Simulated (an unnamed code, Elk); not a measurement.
**How far do independent atoms describe Cu2Ni?**

Structure refinements treat a crystal as free atoms side by side. For a made-up structure of Cu2Ni (cell and positions from a PBE relaxation) the runs below show what the calculated density changes in F(hkl).

Program: Elk 11.2.3 (patched build). Level of theory: DFT, PBE, all-electron APW+lo, Dirac cores, scalar-relativistic bands, static density, no spin. Results are calculated unless marked as measured.

The structure was built from a prototype and need not be the compound's stable phase.

## Step 1: Set-up

It takes space group R32 (No. 155, trigonal). Conventional cell: a = 4.375 Å, b = 4.375 Å, c = 12.531 Å, α = 90.00°, β = 90.00°, γ = 120.00°. Nearest to Cu lie 8 Cu at 2.52 to 2.55 Å and 4 Ni at 2.54 to 2.55 Å. Cu has 6 Ni at 2.53 Å and 6 Cu at 2.55 Å nearest. Ni has 9 Cu at 2.53 to 2.55 Å and 3 Ni at 2.53 Å nearest. Farther neighbours are not listed.

## Step 2: Ground state and structure factors

An all-electron density is needed, since X-rays see the cores too. Task 0 finds the density and task 195 Fourier-transforms it; tshift is off so that phases refer to the origin typed.

elk.in

```
tasks
  0
  195

xctype
  20

spinpol
  .false.

rgkmax
  7.0

gmaxvr
  14.0

lmaxo
  7

lmaxapw
  8

swidth
  0.002

tshift
  .false.

ramdisk
  .false.

hmaxvr
  5.5

maxscl
  120

epspot
  1e-06

sppath
  './'

avec
  4.13365830153 2.38656873344 7.89358439998
  -4.13365830153 2.38656873344 7.89358439998
  0.00000000000 -4.77313746594 7.89358440027

atoms
  2
  'Cu.in'
  4
  0.3319156132 -0.0000000000 0.6680843868   0.000000 0.000000 0.000000
  0.5000000000 0.5000000000 0.5000000000   0.000000 0.000000 0.000000
  0.0000000000 0.6680843868 0.3319156132   0.000000 0.000000 0.000000
  0.6680843868 0.3319156132 0.0000000000   0.000000 0.000000 0.000000
  'Ni.in'
  2
  0.8332690319 0.8332690319 0.8332690319   0.000000 0.000000 0.000000
  0.1667309681 0.1667309681 0.1667309681   0.000000 0.000000 0.000000

ngridk
  6 6 6
```

Started as:

```sh
$ OMP_NUM_THREADS=4 elk
```

Numbers of over 12 decimals in the logs are rounded to 6 here.

The log of the run:

```text
┌─────────────────────────┐
│ Elk code version 11.2.3 │
└─────────────────────────┘

All units are atomic (Hartree, Bohr, etc.)

┌─────────────────────────────────────────────────┐
│ Ground-state run starting from atomic densities │
└─────────────────────────────────────────────────┘

Lattice vectors :
   4.133658302       2.386568733       7.893584400
  -4.133658302       2.386568733       7.893584400
   0.000000000      -4.773137466       7.893584400

Reciprocal lattice vectors :
  0.7600029863      0.4387879287      0.2653287779
 -0.7600029863      0.4387879287      0.2653287779
  0.2228939664E-16 -0.8775758575      0.2653287780

Unit cell volume      :    467.2335583
Brillouin zone volume :   0.5308912620

Muffin-tin inner radius fraction :   0.1000000000E-01

Nuclei treated as point charges

Species : 1 (Cu)
 parameters loaded from : Cu.in
 name : copper
 nuclear charge    :   -29.00000000
 electronic charge :    29.00000000
 atomic mass :    115837.2717
 muffin-tin radius :    2.351418273
 number of radial points in muffin-tin :    993
 inner part over the whole radius :   0.9952816613E-02
 number on inner part of muffin-tin    :    701
 approximate nuclear radius :   0.7406004541E-04
 number of mesh points to nuclear radius :    336
 atomic positions (lattice), magnetic fields (Cartesian) :
  1 :   0.33191561  0.00000000  0.66808439    0.00000000  0.00000000  0.00000000
  2 :   0.50000000  0.50000000  0.50000000    0.00000000  0.00000000  0.00000000
  3 :   0.00000000  0.66808439  0.33191561    0.00000000  0.00000000  0.00000000
  4 :   0.66808439  0.33191561  0.00000000    0.00000000  0.00000000  0.00000000

Species : 2 (Ni)
 parameters loaded from : Ni.in
 name : nickel
 nuclear charge    :   -28.00000000
 electronic charge :    28.00000000
 atomic mass :    106991.5231
 muffin-tin radius :    2.361569219
 number of radial points in muffin-tin :    993
 inner part over the whole radius :   0.9991668881E-02
 number on inner part of muffin-tin    :    701
 approximate nuclear radius :   0.7325707712E-04
 number of mesh points to nuclear radius :    335
 atomic positions (lattice), magnetic fields (Cartesian) :
  1 :   0.83326903  0.83326903  0.83326903    0.00000000  0.00000000  0.00000000
  2 :   0.16673097  0.16673097  0.16673097    0.00000000  0.00000000  0.00000000

Total number of atoms per unit cell :    6
Total muffin-tin volume :    328.1771863
 ratio of muffin-tin to unit cell volume :   0.7023835949

Spin treatment :
 spin-unpolarised

Number of Bravais lattice symmetries :   12
Number of crystal symmetries         :    6
Crystal has no inversion symmetry
Complex Hermitian eigensolver will be used

k-point grid :      6     6     6
k-point offset :    0.000000000       0.000000000       0.000000000
k-point set is reduced with full crystal symmetry group
Total number of k-points :       44

Muffin-tin radius times maximum |G+k| :    7.000000000
 using average radius
Maximum |G+k| for APW functions       :    2.972649179
Maximum (1/2)|G+k|²                   :    4.418321571
Maximum |G| for potential and density :    14.00000000
Constant for pseudocharge density :    8
 order of it for each species :   15  15
 order of it for pair densities of each species (exact exchange by exxq0 0: 16) :   10  10
Radial integration step length :    1

G-vector grid sizes :     42    42    42
Number of G-vectors :    21665

Maximum angular momentum used for
 APW functions            :    8
 outer part of muffin-tin :    7
 inner part of muffin-tin :    2

Total nuclear charge    :   -172.0000000
Total core charge       :    72.00000000
Total valence charge    :    100.0000000
Total excess charge     :    0.000000000
Total electronic charge :    172.0000000

Effective Wigner radius, rₛ :   0.8655768989

Number of empty states         :     24
Total number of valence states :     75
Total number of core states    :     72

Third-order local-orbitals added for an l without core states : T
Total number of local-orbitals :    132

[...]
xc potential                :     -473.51016531654
 exchange                    :     -386.34059272251
 correlation                 :     -8.281421
 electron entropic           :    -0.24100699030749E-02
 total energy                :     -9659.1467618146

Density of states at Fermi energy :    178.2598636
 (states/Hartree/unit cell)

Estimated indirect band gap :   0.1219722354E-02
 from k-point 14 to k-point 5
Estimated direct band gap   :   0.3787899168E-02
 at k-point 8

Charges :
 core                        :    72.00000000
 valence                     :    100.0000000
 interstitial                :    5.535561750
 muffin-tins (core leakage)
  species : 1 (Cu)
[...]
species : 2 (Ni)
[...]
total in muffin-tins        :    166.4644382
 total calculated charge     :    171.9980003
 total charge                :    172.0000000
 error                       :   0.1999702741E-02

RMS change in Kohn-Sham potential (target) :    1.108024311     (  0.1000000000E-05)
Absolute change in total energy (target)   :    1.589731203     (  0.1000000000E-03)

[... loops 3 to 18 left out ...]

┌──────────────────┐
│ Loop number : 19 │
└──────────────────┘

Energies :
 Fermi                       :     0.245717
 sum of occupied eigenvalues :     -5538.1664220348
 electron kinetic            :      9823.6121995109
 core electron kinetic       :      8768.0082592002
 Coulomb                     :     -19087.598741252
 Coulomb potential           :     -14844.897431493
 nuclear-nuclear             :     -1667.5527876159
 electron-nuclear            :     -20059.535077707
 Hartree                     :      2639.4891240712
 Madelung                    :     -11665.150025505
 xc potential                :     -516.88119005282
 exchange                    :     -389.49138836345
 correlation                 :     -8.282110
 electron entropic           :    -0.15943455579481E-02
 total energy                :     -9661.7616346324

Density of states at Fermi energy :    118.3083399
 (states/Hartree/unit cell)

Estimated indirect band gap :   0.1924178799E-02
 from k-point 33 to k-point 28
Estimated direct band gap   :   0.3244149209E-02
 at k-point 28

Charges :
 core                        :    72.00000000
 valence                     :    100.0000000
 interstitial                :    4.625069048
 muffin-tins (core leakage)
  species : 1 (Cu)
[...]
species : 2 (Ni)
[...]
total in muffin-tins        :    167.3749310
 total calculated charge     :    171.9980290
 total charge                :    172.0000000
 error                       :   0.1971022040E-02

RMS change in Kohn-Sham potential (target) :   0.6157328656E-06 (  0.1000000000E-05)
Absolute change in total energy (target)   :   0.9230442629E-04 (  0.1000000000E-03)

Convergence targets achieved

┌──────────────────┐
│ Loop number : 20 │
└──────────────────┘

Energies :
 Fermi                       :     0.245718
 sum of occupied eigenvalues :     -5538.1663445987
 electron kinetic            :      9823.6122251522
 core electron kinetic       :      8768.0082867243
 Coulomb                     :     -19087.598717156
 Coulomb potential           :     -14844.897452099
 nuclear-nuclear             :     -1667.5527876159
 electron-nuclear            :     -20059.535009671
 Hartree                     :      2639.4890801310
 Madelung                    :     -11665.149991106
 xc potential                :     -516.88111765157
 exchange                    :     -389.49138572328
 correlation                 :     -8.282110
 electron entropic           :    -0.15943463045851E-02
 total energy                :     -9661.7615822155

Density of states at Fermi energy :    118.3083959
 (states/Hartree/unit cell)

Estimated indirect band gap :   0.1924179262E-02
 from k-point 33 to k-point 28
Estimated direct band gap   :   0.3244148720E-02
 at k-point 28

Charges :
 core                        :    72.00000000
 valence                     :    100.0000000
 interstitial                :    4.625069125
 muffin-tins (core leakage)
  species : 1 (Cu)
[...]
atom 4                    :    28.22061297     (  0.2085115919E-03)
  species : 2 (Ni)
   atom 1                    :    27.24576533     (  0.3438488045E-03)
   atom 2                    :    27.24576533     (  0.3438488045E-03)
 total in muffin-tins        :    167.3749309
 total calculated charge     :    171.9980290
 total charge                :    172.0000000
 error                       :   0.1971022622E-02

┌──────────────────────────────┐
│ Self-consistent loop stopped │
└──────────────────────────────┘

Warning : core states of species 1 leak from the muffin-tin :   0.2085115919E-03

Warning : core states of species 2 leak from the muffin-tin :   0.3438488045E-03

Wrote STATE.OUT
```

The job ended after 81 s (4 threads of Intel Xeon Platinum 8375C at 2.90GHz (Ice Lake), shared host; peak memory 0.2 GiB).

SFACRHO.OUT:

```text

h k l indices transformed by vhmat matrix:
   1.000000000       0.000000000       0.000000000    
   0.000000000       1.000000000       0.000000000    
   0.000000000       0.000000000       1.000000000    

      h      k      l  multipl.   |H|            Re(F)            Im(F)           |F|

      0      0      0      1   0.0000000       172.00000      0.63973092E-17   172.00000    
     -1     -1     -1      2  0.79598633       1.9905243      0.22289328E-14   1.9905243    
      0     -1      0      6  0.91680900     -0.61581524      0.42147093E-13  0.61581524    
      0     -1     -1      6   1.0255422       1.3617947     -0.90778355E-13   1.3617947    
     -2     -1     -1      6   1.3771453       1.4601601     -0.28530340E-12   1.4601601    
      0      1     -1      3   1.5200060       31.136281       57.524113       65.410180    
      1      0     -1      3   1.5200060       31.136281      -57.524113       65.410180    
      2      1      2      6   1.5906362     -0.62825075      0.55115430E-13  0.62825075    
     -2     -2     -2      2   1.5919727       128.29408      0.59763261E-13   128.29408    
      0     -2     -1      6   1.7158125      -92.699344       54.705811       107.63779    
     -2      0     -1      6   1.7158125      -92.699344      -54.705811       107.63779    
      1     -1     -1      6   1.7750935      -1.6766373     -0.19452505E-13   1.6766373    
      2      0      0      6   1.8336180      0.36015600      0.12644128E-12  0.36015600    
     -2      0     -2      6   2.0510844      0.45928030      0.36959759E-12  0.45928030    
     -2     -2     -3      6   2.0541928     -0.79274902      0.97262523E-14  0.79274902    
     -1     -3     -1      6   2.2001231      -1.4913908     -0.23667214E-12   1.4913908    
     -2     -3     -1      6   2.2010895       25.908290      -48.297896       54.808086    
      3      1      2      6   2.2010895       25.908290       48.297896       54.808086
```

Elk indexes on the primitive cell of elk.in and gives |H| = 4π sin θ/λ in inverse bohr. Below, one row stands for each form hkl of the conventional cell (m members, Friedel mates merged), F is for one primitive cell and the density is static (no thermal factor). Free-atom factors are Waasmaier and Kirfel's, and R is Σm||F|−|F'||/Σm|F|.

```tsv
hkl	m	sin θ/λ (Å⁻¹)	abs F, DFT	neutral atoms	diff.	abs of complex diff.
003	2	0.120	1.990	2.677	-0.687	0.687
101	6	0.138	0.616	0.997	-0.381	0.381
012	6	0.154	1.362	1.756	-0.394	0.394
104	6	0.207	1.460	1.801	-0.341	0.341
110	6	0.229	65.410	66.154	-0.744	0.897
015	6	0.239	0.628	0.907	-0.279	0.279
006	2	0.239	128.294	129.881	-1.587	1.587
113	12	0.258	107.638	108.993	-1.356	1.376
021	6	0.267	1.677	1.919	-0.242	0.242
202	6	0.276	0.360	0.572	-0.212	0.212
024	6	0.308	0.459	0.605	-0.146	0.146
107	6	0.309	0.793	0.941	-0.148	0.148
205	6	0.331	1.491	1.612	-0.121	0.121
116	12	0.331	54.808	55.272	-0.464	0.494
018	6	0.345	1.159	1.248	-0.089	0.089
211	12	0.351	1.317	1.406	-0.089	0.104
122	12	0.358	1.052	1.124	-0.071	0.088
009	2	0.359	1.984	2.058	-0.074	0.074
214	12	0.384	1.069	1.115	-0.046	0.053
027	6	0.384	1.524	1.571	-0.047	0.047
300	6	0.396	97.593	97.896	-0.304	0.304
125	12	0.402	1.176	1.205	-0.029	0.034
```

## Step 3: The highest occupied states alone

An energy window below the Fermi level keeps the highest occupied states, to see at which angles they scatter; shallow core shells can lie inside it and anion s states outside. No new self-consistency is needed.

Changes to elk.in since step 2:

```diff
@@ -1,3 +1,2 @@
 tasks
-  0
   195
@@ -40,2 +39,5 @@
 
+wsfac
+  -0.121780 0.545720
+
 sppath
```

Started as:

```sh
$ OMP_NUM_THREADS=4 elk
```

The log of the run:

```text
┌─────────────────────────────────┐
│ Elk code version 11.2.3 started │
└─────────────────────────────────┘

Info(readinput): the functional depends on the density's gradient
 muffin-tin radial points multiplied by    2.00000
 (not where nrmtscf is given)

┌────────────────────┐
│ Current task : 195 │
└────────────────────┘
Info(checkmt): changed muffin-tin radius of species 1 (Cu) from   2.4000 to   2.3514
Info(checkmt): changed muffin-tin radius of species 2 (Ni) from   2.4000 to   2.3616

Info(sfacrho): density structure factors written to SFACRHO.OUT

 Energy window :  -0.1217800000      0.5457200000

┌──────────────────┐
│ Elk code stopped │
└──────────────────┘
```

Elapsed: 11 s, on 4 threads; peak memory 0.2 GiB; 17 s of CPU time.

States within 10 eV below the Fermi level hold 64.00 electrons; any levels below the window count with the cores. Their amplitudes can exceed the total, where window and core parts have opposite phase:

```tsv
hkl	sin θ/λ (Å⁻¹)	abs F, window	abs F, all
003	0.120	1.887	1.990
101	0.138	0.802	0.616
012	0.154	1.040	1.362
104	0.207	1.027	1.460
110	0.229	17.352	65.410
015	0.239	0.760	0.628
006	0.239	33.089	128.294
113	0.258	26.735	107.638
021	0.267	0.995	1.677
202	0.276	0.645	0.360
```

## Step 4: Another functional

The difference from free atoms is small, so it is set against the change that LDA (Perdew-Wang) makes.

Changes to elk.in since step 3:

```diff
@@ -1,2 +1,3 @@
 tasks
+  0
   195
@@ -4,3 +5,3 @@
 xctype
-  20
+  3
 
@@ -39,5 +40,2 @@
 
-wsfac
-  -0.121780 0.545720
-
 sppath
```

Started as:

```sh
$ OMP_NUM_THREADS=4 elk
```

The log of the run:

```text
┌─────────────────────────┐
│ Elk code version 11.2.3 │
└─────────────────────────┘

All units are atomic (Hartree, Bohr, etc.)

┌─────────────────────────────────────────────────┐
│ Ground-state run starting from atomic densities │
└─────────────────────────────────────────────────┘

Lattice vectors :
   4.133658302       2.386568733       7.893584400
  -4.133658302       2.386568733       7.893584400
   0.000000000      -4.773137466       7.893584400

Reciprocal lattice vectors :
  0.7600029863      0.4387879287      0.2653287779
[...]
species : 2 (Ni)
   atom 1                    :    27.25329375     (  0.3573003689E-03)
   atom 2                    :    27.25329375     (  0.3573003689E-03)
 total in muffin-tins        :    167.4227982
 total calculated charge     :    171.9979534
 total charge                :    172.0000000
 error                       :   0.2046565525E-02

┌──────────────────────────────┐
│ Self-consistent loop stopped │
└──────────────────────────────┘

Warning : core states of species 1 leak from the muffin-tin :   0.2150590188E-03

Warning : core states of species 2 leak from the muffin-tin :   0.3573003689E-03

Wrote STATE.OUT
[key lines of the parts left out:]
total energy                :     -9646.6852944596
```

The job ended after 60 s (4 threads; peak memory 0.2 GiB; 3.3 min of CPU time).

Against the first run R = 0.05 %; the largest change is -0.094 at 300.

## Step 5: Basis size

A smaller basis shows how fast F responds to it; the change is likely larger than the basis error of the first run, but doesn't show convergence.

Changes to elk.in since step 4:

```diff
@@ -5,3 +5,3 @@
 xctype
-  3
+  20
 
@@ -11,3 +11,3 @@
 rgkmax
-  7.0
+  5.5
```

Started as:

```sh
$ OMP_NUM_THREADS=4 elk
```

The log of the run:

```text
┌─────────────────────────┐
│ Elk code version 11.2.3 │
└─────────────────────────┘

All units are atomic (Hartree, Bohr, etc.)

┌─────────────────────────────────────────────────┐
│ Ground-state run starting from atomic densities │
└─────────────────────────────────────────────────┘

Lattice vectors :
   4.133658302       2.386568733       7.893584400
  -4.133658302       2.386568733       7.893584400
   0.000000000      -4.773137466       7.893584400

Reciprocal lattice vectors :
  0.7600029863      0.4387879287      0.2653287779
[...]
species : 2 (Ni)
   atom 1                    :    27.20728145     (  0.3435662828E-03)
   atom 2                    :    27.20728145     (  0.3435662828E-03)
 total in muffin-tins        :    167.1639408
 total calculated charge     :    171.9987338
 total charge                :    172.0000000
 error                       :   0.1266232855E-02

┌──────────────────────────────┐
│ Self-consistent loop stopped │
└──────────────────────────────┘

Warning : core states of species 1 leak from the muffin-tin :   0.2087083019E-03

Warning : core states of species 2 leak from the muffin-tin :   0.3435662828E-03

Wrote STATE.OUT
[key lines of the parts left out:]
total energy                :     -9661.5316209455
```

Wall time 68 s (4 threads); peak memory 0.2 GiB; 3.9 min of CPU time.

Against the first run R = 0.04 %; the largest change is +0.158 at 300.

## Step 6: Settings against the effect

```tsv
run	R against the first run (%)	R against neutral atoms, low angle (%)	wall time
PBE, rgkmax 7	0.00	1.84	81 s
LDA (Perdew-Wang)	0.05	1.87	60 s
rgkmax 5.5	0.04	1.87	68 s
```

## Step 7: Summary of results

| Item | Value |
| --- | --- |
| R against neutral atoms, sin θ/λ < 0.3 Å⁻¹ | 1.84 % |
| R against neutral atoms, 0.3 to 0.82 Å⁻¹ | 0.53 % |

**Reading.** Independent neutral atoms miss the calculated amplitudes by R = 1.84 % below 0.3 Å⁻¹ and 0.53 % from there to 0.82 Å⁻¹; by shells, 47.66 % below 0.15 Å⁻¹ (2 forms), 1.66 % 0.15 to 0.3 (8 forms), 0.69 % 0.3 to 0.45 (18 forms), 0.50 % above 0.45 (116 forms). Bonding, aspherical density and the tables' own atoms all enter these figures, and the runs don't part them. The largest change of an amplitude is -1.59 electrons, at 006. R counts amplitudes alone; phases shift too. Weak lines can change much in proportion: 101 goes from 1.00 to 0.62. The window's part falls from 64.0 electrons at the origin to at most 13.65 between 0.45 and 0.82 Å⁻¹, where compact states inside the window still scatter. Below 0.3 Å⁻¹ the changes that finished (LDA (Perdew-Wang) and rgkmax 5.5) move F by R = 0.04 % at most, against the 1.84 % that separates it from free atoms. The k-mesh has no finished test. These runs have no spin, though d or f shells may be open. Part of the difference isn't bonding: the tables are fits to free atoms and ions calculated by other methods than this functional. Thermal motion, anomalous dispersion and extinction are left out.

[Logs are printed without paths, hosts, clocks, repeated set-up lines and the standing remarks that a program may print on its own settings, such as how far it seeks lower states.]

[Hosts, paths, dates, database ids (printed as entryN), source tags and the programs' standing remarks are cut or masked in the printed files.]
